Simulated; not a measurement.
# Hf2CCl2 MXene bilayer (AA) in a perpendicular field

What dipole does a perpendicular field induce in the Hf2CCl2 MXene bilayer (AA)? A positive field points along +c.

Program: an electronic-structure code. Level of theory: plane-wave DFT, r2SCAN-D4, built-in PAW. Results are calculated unless marked as measured.

## 1. Set-up

The cell holds 10 atoms: 4 Cl, 4 Hf and 2 C. Its edges and angles: a = 3.289 Å, b = 3.289 Å, c = 61.766 Å, α = 90.0°, β = 90.0°, γ = 120.0°. Regions: layer 1: Hf2CCl2 MXene, 5 atoms (2 Cl, 2 Hf and 1 C); layer 2: Hf2CCl2 MXene, 5 atoms (2 Cl, 2 Hf and 1 C). Vacuum lies along c.

## 2. Relaxation

The starting cell is a guess, so the in-plane lattice and the atoms are relaxed first, with the slab cut off from its images along the normal.

input.yaml reads:

```yaml
crystal:
  lattice:
    - [3.289, 0.0, 0.0]
    - [-1.6445, 2.848357553, 0.0]
    - [0.0, 0.0, 61.7656770306]
  atoms:
    - { symbol: Cl, position: [0.3333333333, 0.6666666667, 0.3756131417] }
    - { symbol: Hf, position: [0.6666666667, 0.3333333333, 0.4042482603] }
    - { symbol: C, position: [0.0, 0.0, 0.4252591491] }
    - { symbol: Hf, position: [0.3333333333, 0.6666666667, 0.4462700379] }
    - { symbol: Cl, position: [0.6666666667, 0.3333333333, 0.4749051565] }
    - { symbol: Cl, position: [0.3333333333, 0.6666666667, 0.5250948435] }
    - { symbol: Hf, position: [0.6666666667, 0.3333333333, 0.5537299621] }
    - { symbol: C, position: [0.0, 0.0, 0.5747408509] }
    - { symbol: Hf, position: [0.3333333333, 0.6666666667, 0.5957517397] }
    - { symbol: Cl, position: [0.6666666667, 0.3333333333, 0.6243868583] }
  periodic: [true, true, false]
kpoints:
  mp_grid: { grid: [12, 12, 1] }
hamiltonian:
  xc: r2scan
  dispersion: d4
scf:
  occupations: { method: fermi_dirac, width: 0.05 }
  convergence: { dr2_threshold: 1.0e-09 }
relax:
  f_tol: 0.004
  max_steps: 90
  cell: {}
output:
  write_potential: true
  write_density: true
  volumetric_format: npy
```

Launch:

```
$ dft run input.yaml --threads 4 --pin off --max-ram 12288MiB --backend cpu --events-out ev --progress --plain --runs-dir out
```

Numbers of over 12 decimals in the logs are rounded to 6 here.

What it wrote:

```text
Warning: relax.cell: scf.convergence.dr2_threshold = 1e-9 eV is looser than the 1.55420063816e-10 eV advised for a relaxation that steers and ends on the stress (1e-10 eV for each atom of the cell: 10, times the square of relax.cell.stress_2d_tol = 0.05 N/m over 25.4 Å (the atoms' height at the walk's start and 5 Å past either face), 1.971e-2 GPa, over a crystal's default 0.05). What an SCF threshold leaves in a stress goes as its square root, and in the free energy as the threshold itself, and one threshold admits the most on a small cell: [figures from the program's tests cut] Set scf.convergence.dr2_threshold to 1.55420063816e-10 eV or tighter. [rest of the remark cut]
Engine: dft, aarch64-unknown-linux-gnu
Pseudopotentials: kind: paw
Pseudopotential: Cl, paw, valence charge 7, recommended cutoff 500 eV (meta_gga), Cl.paw
Pseudopotential: Hf, paw, valence charge 26, recommended cutoff 500 eV (meta_gga), Hf.paw
Pseudopotential: C, paw, valence charge 4, recommended cutoff 500 eV (meta_gga), C.paw
Functional definition: r2SCAN
  parameter k0 = 0.174
  parameter k1 = 0.065
  parameter a1 = 4.9479
  exchange = r2scan_x(k0 = k0, k1 = k1, a1 = a1)
  correlation = r2scan_c
Crystal: 10 atoms, lattice volume = 578.636 Å³
Basis set: ecut = 500 eV, 14403 PW (Γ), exchange–correlation on 96×96×1920 points (64 copies of the dense FFT grid, shifted against one another)
Bands: 84, of which v1, the nominal top of the filled ones, is band 70 counted from 1 (69 counted from 0)
Symmetry: 12 space group operations
Space group: P-3m1 (ITA 164), of the structure as read, at distance tolerance 8.3e-5 Å
k-points: 19 of 144
Non-local potential: Cl, projectors of the file, l = 0: 2, l = 1: 2, l = 2: 2
Non-local potential: Hf, projectors of the file, l = 0: 3, l = 1: 2, l = 2: 2, l = 3: 3
Non-local potential: C, projectors of the file, l = 0: 2, l = 1: 2, l = 2: 1
PAW form: soft (Blöchl's): semilocal exchange-correlation on the pseudo side does not see the compensation charge
PAW frozen core: Cl, regenerated for the run's functional (the file was generated under x = pbe(κ = 0.804, μ = 0.219515), c = pbe(β = 0.066725))
PAW frozen core: Hf, regenerated for the run's functional (the file was generated under x = pbe(κ = 0.804, μ = 0.219515), c = pbe(β = 0.066725))
PAW frozen core: C, regenerated for the run's functional (the file was generated under x = pbe(κ = 0.804, μ = 0.219515), c = pbe(β = 0.066725))
PAW one-centre angular grid: Cl, 302 points (default); XC on 160 Gauss nodes
PAW one-centre angular grid: Hf, 974 points (default); XC on 160 Gauss nodes
PAW one-centre angular grid: C, 302 points (default); XC on 239 of its mesh's 2573 points in the sphere
Initial density: superposition of atomic densities (neutral atoms: chi_scale 0, normalization atom), corrected by the library's trained network
Initial wavefunctions: pseudopotential atomic-orbital guess
Functional: x = r2scan, c = r2scan; τ floored in thin density (d = 2e-4 eV/Å³)
SCF iter   1: F=—  HF=-67786.248429 eV  |F-HF|=—  |Δ(HF+E_count)|=         —  Δρ=4.55e-3  dr2=2.02e-1  dr2_τ=3.92e-1  ethr=1.77e-3  ⟨swp⟩=11.1  Hψ=9458  notcnv=0  defer=39
preconditioner: auto → LDOS  [metal: Δε(μ)=0.048 eV  Ē_g=13.732 eV  σ=0.050 eV  W_gap=0.24  n_scr=42 (ndim 8)  ℏωp=16.0 eV  f_vac=0.703  D(μ)=3.12/eV (n_scr^D=18)  β→1.0]
SCF iter   2: F=—  HF=-67786.503013 eV  |F-HF|=—  |Δ(HF+E_count)|=   2.55e-1  Δρ=4.43e-3  dr2=9.51e-2  dr2_τ=1.76e-2  ethr=1.44e-4  ⟨swp⟩=4.2  Hψ=4499  notcnv=0  defer=134
SCF iter   3: F=—  HF=-67786.359970 eV  |F-HF|=—  |Δ(HF+E_count)|=   1.43e-1  Δρ=1.28e-3  dr2=8.03e-3  dr2_τ=1.84e-3  ethr=6.79e-5  ⟨swp⟩=3.1  Hψ=3539  notcnv=0  defer=134
SCF iter   4: F=—  HF=-67786.353849 eV  |F-HF|=—  |Δ(HF+E_count)|=   6.12e-3  Δρ=3.25e-4  dr2=8.58e-4  dr2_τ=1.08e-4  ethr=5.74e-6  ⟨swp⟩=3.5  Hψ=4272  notcnv=0  defer=134
SCF iter   5: F=—  HF=-67786.354042 eV  |F-HF|=—  |Δ(HF+E_count)|=   1.93e-4  Δρ=9.22e-5  dr2=4.44e-5  dr2_τ=1.07e-5  ethr=6.13e-7  ⟨swp⟩=3.1  Hψ=3063  notcnv=0  defer=134
SCF iter   6: F=—  HF=-67786.354076 eV  |F-HF|=—  |Δ(HF+E_count)|=   3.35e-5  Δρ=2.78e-5  dr2=4.00e-6  dr2_τ=4.41e-7  ethr=3.17e-8  ⟨swp⟩=3.7  Hψ=3996  notcnv=0  defer=134
SCF iter   7: F=—  HF=-67786.354202 eV  |F-HF|=—  |Δ(HF+E_count)|=   1.26e-4  Δρ=1.11e-5  dr2=6.15e-7  dr2_τ=6.44e-8  ethr=2.85e-9  ⟨swp⟩=3.5  Hψ=3839  notcnv=0  defer=134
SCF iter   8: F=—  HF=-67786.354202 eV  |F-HF|=—  |Δ(HF+E_count)|=   5.98e-7  Δρ=4.75e-6  dr2=1.62e-7  dr2_τ=1.76e-8  ethr=4.40e-10  ⟨swp⟩=3.4  Hψ=3982  notcnv=0  defer=134
SCF iter   9: F=—  HF=-67786.354202 eV  |F-HF|=—  |Δ(HF+E_count)|=   8.48e-8  Δρ=1.78e-6  dr2=1.77e-8  dr2_τ=9.90e-10  ethr=1.16e-10  ⟨swp⟩=3.0  Hψ=3405  notcnv=0  defer=134
SCF iter  10: F=—  HF=-67786.354202 eV  |F-HF|=—  |Δ(HF+E_count)|=   2.11e-8  Δρ=6.91e-7  dr2=2.65e-9  dr2_τ=3.18e-10  ethr=1.27e-11  ⟨swp⟩=3.4  Hψ=3597  notcnv=0  defer=134
SCF iter  11: F=-67786.354202 eV  HF=-67786.354202 eV  |F-HF|=1.46e-9  |Δ(HF+E_count)|=   3.52e-9  Δρ=2.20e-7  dr2=2.47e-10  dr2_τ=1.01e-11  ethr=1.00e-12  ⟨swp⟩=12.7  Hψ=14758  notcnv=0
SCF 1 converged in 11 iterations: F = -67786.354202 eV  dr2 = 2.47e-10
  greatest PAW one-centre occupation: 0.998 electrons in one spin orbital (limit 2), on the Hf atom at site 6 (counted from 0), in its partial waves of l = 3
relax step   1: F+E_penalty+E_count = -67786.35420222 eV  Δ(F+E_penalty+E_count) = +0.000e0 eV  max|allowed force component| = 2.225e0 eV/Å  Δτ_max = 0.0000 Å  P = +7.280 N/m  Ω = 578.636 Å³  fix = [c, alpha, beta]  reactions: c +0.000 N/m  (11 SCF iters, accepted)
Crystal: 10 atoms, lattice volume = 602.634 Å³
Basis set: ecut = 500 eV, 15201 PW (Γ), exchange–correlation on 96×96×1920 points (64 copies of the dense FFT grid, shifted against one another)
Initial density: handed on by an earlier stage of this run
Initial wavefunctions: those handed on with the density
iter 1 solved again at ethr=2.92e-4 eV; its pass at ethr=3.10e-3 eV (dr2=4.08e-1 eV) is discarded
SCF iter   1: F=—  HF=-67784.367159 eV  |F-HF|=—  |Δ(HF+E_count)|=         —  Δρ=9.66e-3  dr2=4.14e-1  dr2_τ=1.30e1  ethr=2.92e-4  ⟨swp⟩=5.8  Hψ=10802  notcnv=0  defer=2
preconditioner: auto → LDOS  [metal: Δε(μ)=0.068 eV  Ē_g=13.610 eV  σ=0.050 eV  W_gap=0.32  n_scr=42 (ndim 8)  ℏωp=15.7 eV  f_vac=0.711  D(μ)=1.17/eV (n_scr^D=10)  β→1.0]
SCF iter   2: F=—  HF=-67786.929596 eV  |F-HF|=—  |Δ(HF+E_count)|=    2.56e0  Δρ=6.57e-3  dr2=5.36e-1  dr2_τ=2.41e-2  ethr=2.92e-4  ⟨swp⟩=6.5  Hψ=5020  notcnv=0  defer=50
[...]
SCF 3 converged in 10 iterations: F = -67787.087012 eV  dr2 = 5.52e-10
relax step   3: F+E_penalty+E_count = -67787.08701205 eV  Δ(F+E_penalty+E_count) = -3.034e-1 eV  max|allowed force component| = 4.841e-1 eV/Å  Δτ_max = 0.0863 Å  P = +0.659 N/m  Ω = 610.700 Å³  energy of the carried Pulay correction = -1.077e-3 eV  fix = [c, alpha, beta]  reactions: c +0.000 N/m  (10 SCF iters, accepted)
[...]
relax step   4: F+E_penalty+E_count = -67787.10536961 eV  Δ(F+E_penalty+E_count) = -1.836e-2 eV  max|allowed force component| = 5.264e-2 eV/Å  Δτ_max = 0.0756 Å  P = +0.105 N/m  Ω = 613.889 Å³  energy of the carried Pulay correction = -1.181e-3 eV  fix = [c, alpha, beta]  reactions: c +0.000 N/m  (11 SCF iters, accepted)
[...]
relax step   5: F+E_penalty+E_count = -67787.10578027 eV  Δ(F+E_penalty+E_count) = -4.107e-4 eV  max|allowed force component| = 1.696e-2 eV/Å  Δτ_max = 0.0280 Å  P = +0.050 N/m  Ω = 613.857 Å³  energy of the carried Pulay correction = -1.180e-3 eV  fix = [c, alpha, beta]  reactions: c +0.000 N/m  (10 SCF iters, accepted)
[...]
relax step   6: F+E_penalty+E_count = -67787.10583100 eV  Δ(F+E_penalty+E_count) = -5.073e-5 eV  max|allowed force component| = 1.775e-3 eV/Å  Δτ_max = 0.0062 Å  P = -0.002 N/m  Ω = 614.116 Å³  energy of the carried Pulay correction = -1.188e-3 eV  fix = [c, alpha, beta]  reactions: c -0.000 N/m  (8 SCF iters, accepted)
Basis set: ecut = 500 eV, 15645 PW (Γ), exchange–correlation on 100×100×1920 points (64 copies of the dense FFT grid, shifted against one another)
Initial wavefunctions: pseudopotential atomic-orbital guess (no wavefunctions were taken with the density)
iter 1 solved again at ethr=1.33e-7 eV; its pass at ethr=3.10e-3 eV (dr2=1.86e-4 eV) is discarded
SCF iter   1: F=—  HF=-67787.106637 eV  |F-HF|=—  |Δ(HF+E_count)|=         —  Δρ=4.01e-5  dr2=6.93e-7  dr2_τ=3.67e-6  ethr=1.33e-7  ⟨swp⟩=7.3  Hψ=18403  notcnv=0
SCF iter   2: F=—  HF=-67787.107053 eV  |F-HF|=—  |Δ(HF+E_count)|=   4.16e-4  Δρ=7.06e-6  dr2=2.08e-7  dr2_τ=4.77e-8  ethr=4.95e-10  ⟨swp⟩=5.0  Hψ=5692  notcnv=0
SCF iter   3: F=—  HF=-67787.107049 eV  |F-HF|=—  |Δ(HF+E_count)|=   3.87e-6  Δρ=4.36e-6  dr2=4.86e-8  dr2_τ=2.56e-8  ethr=1.48e-10  ⟨swp⟩=3.7  Hψ=3581  notcnv=0
SCF iter   4: F=—  HF=-67787.107053 eV  |F-HF|=—  |Δ(HF+E_count)|=   3.46e-6  Δρ=1.15e-6  dr2=3.75e-9  dr2_τ=1.41e-9  ethr=3.47e-11  ⟨swp⟩=4.1  Hψ=4350  notcnv=0
SCF iter   5: F=-67787.107053 eV  HF=-67787.107053 eV  |F-HF|=1.64e-9  |Δ(HF+E_count)|=   1.40e-7  Δρ=2.84e-7  dr2=3.88e-10  dr2_τ=8.09e-11  ethr=1.00e-12  ⟨swp⟩=22.1  Hψ=17408  notcnv=0
SCF 7 converged in 5 iterations: F = -67787.107053 eV  dr2 = 3.88e-10
relax step   7: F+E_penalty+E_count = -67787.10705270 eV  Δ(F+E_penalty+E_count) = -1.222e-3 eV  max|allowed force component| = 1.582e-3 eV/Å  Δτ_max = 0.0000 Å  P = -0.001 N/m  Ω = 614.116 Å³  fix = [c, alpha, beta]  reactions: c -0.000 N/m  stress off target by 8.20e-4 N/m on what of the cell is left free  SCF on the basis re-selected at this cell (its energy is not comparable with the rows above)  (5 SCF iters)
basis re-selected at this cell: Δ(F+E_penalty+E_count) = -1.222e-3 eV, ΔP = +0.002 N/m vs the last step (what re-selecting the basis moved, of the pressure what is left beyond the Pulay correction that the steps carried, after the strain that the cell walked since its last selection, with what the two solves' SCF thresholds leave and, on support functions, any second-order correction that the steps lacked; it is no measure of the basis error at this ecutwfc). The dense FFT grid was sized anew with the basis: this SCF ran on 25×25×480 points, the steps before it on 24×24×480, so part of this shift can come from that change (see relax.cell in the input reference). [rest of the remark cut]
WARN: The output density's exchange-correlation potential varies sharply where the density is thin. Do not read a vacuum level from v_tot or v_xc, or from such a field of the output density. On a cell that repeats whose density bears no net charge and no dipole along the vacuum's axis use v_es (v_loc + v_h of the components); under efield.dipole_correction with no amplitude use v_es + v_field, which holds any externa [...]
SCF converged after 5 iterations
Free energy (F): -67787.107053 eV
Harris-Foulkes:  -67787.107053 eV  (|F-HF|=1.64e-9)
Internal energy: -67787.094860 eV  (E = F + TS)
E sigma→0 (E₀):  -67787.100956 eV
Entropy (-TS):   -0.012193 eV (-1.219 meV/atom)
Fermi energy:    -3.860642 eV
--- Per-component energies (eV) ---
  E_band       = -2959.360997
  E_kinetic    = 2523.722345
  E_local      = -1794238.951162  (includes V_loc(G=0)·N_el)
  E_nonlocal   = -4828.045979
  E_hartree    = 894821.972783
  E_xc         = -1649.398833
  E_vxc        = -1848.314496  (∫ρ·V_xc dr)
  E_paw        = -30673.845223  (= ΣΔE_a)
  E_vpaw       = 5696.083846  (= ΣTr[D̂ρ^β])
  E_aug_tail   = 0.000144  (compensation charges beyond the density's cutoff)
  E_vtau       = 92.200697  (kinetic-family band-sum trace: ∫τ·v_τ [+ j·A + Jᵃ·Aᵃ] dr)
  E_ewald      = 866257.506102
  E_disp       = -0.745949  (pairwise vdW)
  E_core_change = 0.690913  (= ΣΔE_core)
  E_smearing   = -0.012193  (= −TS)
  E_closure    = 0.000000  (closes the sum)
  Σ components = -67787.107053   (vs F -67787.107053, Δ=0.00e0)
--- Forces (eV/Å), atoms counted from 1 ---
  atom   1  Cl     0.00000000     0.00000000    -0.00048454
  atom   2  Hf     0.00000000    -0.00000000    -0.00158239
  atom   3  C     -0.00000000     0.00000000     0.00019166
  atom   4  Hf    -0.00000000     0.00000000     0.00146941
  atom   5  Cl    -0.00000000    -0.00000000     0.00063770
  atom   6  Cl     0.00000000     0.00000000    -0.00063770
  atom   7  Hf     0.00000000    -0.00000000    -0.00146941
  atom   8  C     -0.00000000    -0.00000000    -0.00019166
  atom   9  Hf     0.00000000     0.00000000     0.00158239
  atom  10  Cl     0.00000000    -0.00000000     0.00048454
  max |Σ_I F_I| component: 2.24e-18 eV/Å
--- 2D stress c σ (N/m, compression-positive) ---
       -0.000820      -0.000000      -0.000000
       -0.000000      -0.000820       0.000000
       -0.000000       0.000000      -0.000000
  P = ½ c Tr σ = -0.0008 N/m
--- Band table (eV; the first three rows and the last of 19) ---
  k-point 0: bands = [... 66 lower, -7.1727, -7.1727, -3.8258, -3.8258, -3.8231, -3.8231, -3.0680, -3.0486, ... 10 higher]
  k-point 1: bands = [... 66 lower, -7.2660, -7.2487, -4.0780, -4.0746, -3.6583, -3.6543, -3.0275, -2.9924, ... 10 higher]
  k-point 2: bands = [... 66 lower, -7.4036, -7.3878, -4.6785, -4.6607, -3.2001, -3.1939, -2.9084, -2.8368, ... 10 higher]
  k-point 18: bands = [... 66 lower, -7.4922, -7.4864, -3.3159, -3.2187, -2.9188, -2.9188, -2.9053, -2.9053, ... 10 higher]
  the weakly bound empty levels are not read free of the cell's end (no_gap_told)
--- Relaxed structure (6 steps of the walk, 6 accepted, 1 SCFs on fresh bases) ---
  F+E_penalty+E_count = -67787.10705270 eV   max|allowed force component| = 1.582e-3 eV/Å   (the final SCF, on the basis selected at the relaxed cell)
  cell:  # Å, volume = 614.1161 Å³
    - [3.388335, 0.0, 0]
    - [-1.694167, 2.934384, 0]
    - [0, 0, 61.7656770306]
  atoms:
    - { symbol: Cl, position: [0.333333, 0.666667, 0.379089] }
    - { symbol: Hf, position: [0.666667, 0.333333, 0.407912] }
    - { symbol: C, position: [3.523678633929952e-18, 0, 0.426723] }
    - { symbol: Hf, position: [0.333333, 0.666667, 0.445538] }
    - { symbol: Cl, position: [0.666667, 0.333333, 0.474333] }
    - { symbol: Cl, position: [0.333333, 0.666667, 0.525667] }
    - { symbol: Hf, position: [0.666667, 0.333333, 0.554462] }
    - { symbol: C, position: [-3.523678633929953e-18, 0, 0.573277] }
    - { symbol: Hf, position: [0.333333, 0.666667, 0.592088] }
    - { symbol: Cl, position: [0.666667, 0.333333, 0.620911] }
```

Elapsed: 4.7 min, on 4 threads of Arm Neoverse V1, shared host; peak memory 3.3 GiB; 18 min of CPU time.

Step by step:

```
step  energy less that of the first step (eV)  largest force component (eV/Å)  volume (Å³)
   1                                   0.0000                          2.2249       578.64
   2                                  -0.4294                          2.3526       602.63
   3                                  -0.7328                          0.4841       610.70
   4                                  -0.7512                          0.0526       613.89
   5                                  -0.7516                          0.0170       613.86
   6                                  -0.7516                          0.0018       614.12
  7*                                  -0.7529                          0.0016       614.12
```

Relaxation steps marked * repeat the geometry before them on a plane-wave basis chosen anew for their cell, so energy and pressure can jump there.

The run keeps the 12 symmetry operations that it works with, so distortions that break them were not tested.

```
cell as run  before  after  change
      a (Å)   3.289  3.388  +3.0 %
      b (Å)   3.289  3.388  +3.0 %
```

The atoms that moved most (Å, along periodic axes as changes of fractional coordinates times the final cell, across vacuum about the mean position):

```
atom     dx     dy      dz  length
 Hf9  0.000  0.000  -0.226   0.226
 Hf2  0.000  0.000   0.226   0.226
 Cl1  0.000  0.000   0.215   0.215
Cl10  0.000  0.000  -0.215   0.215
  C3  0.000  0.000   0.090   0.090
  C8  0.000  0.000  -0.090   0.090
 Hf4  0.000  0.000  -0.045   0.045
 Hf7  0.000  0.000   0.045   0.045
```

Numbers from this step:

* energy at zero smearing: -67787.1010 eV

The lattice constant a goes from 3.289 to 3.388 Å.

(Part 1 of 4 ends here.)

[Logs are printed without paths, hosts, clocks, repeated set-up lines and the standing remarks that a program may print on its own settings, such as how far it seeks lower states.]

[Hosts, paths, dates, database ids (printed as entryN), source tags and the programs' standing remarks are cut or masked in the printed files.]

[Maps of the electrostatic potential energy from the program leave out the sawtooth potential of an applied field or a dipole correction, so their vacuum need not be flat; planar profiles and work functions include it.]
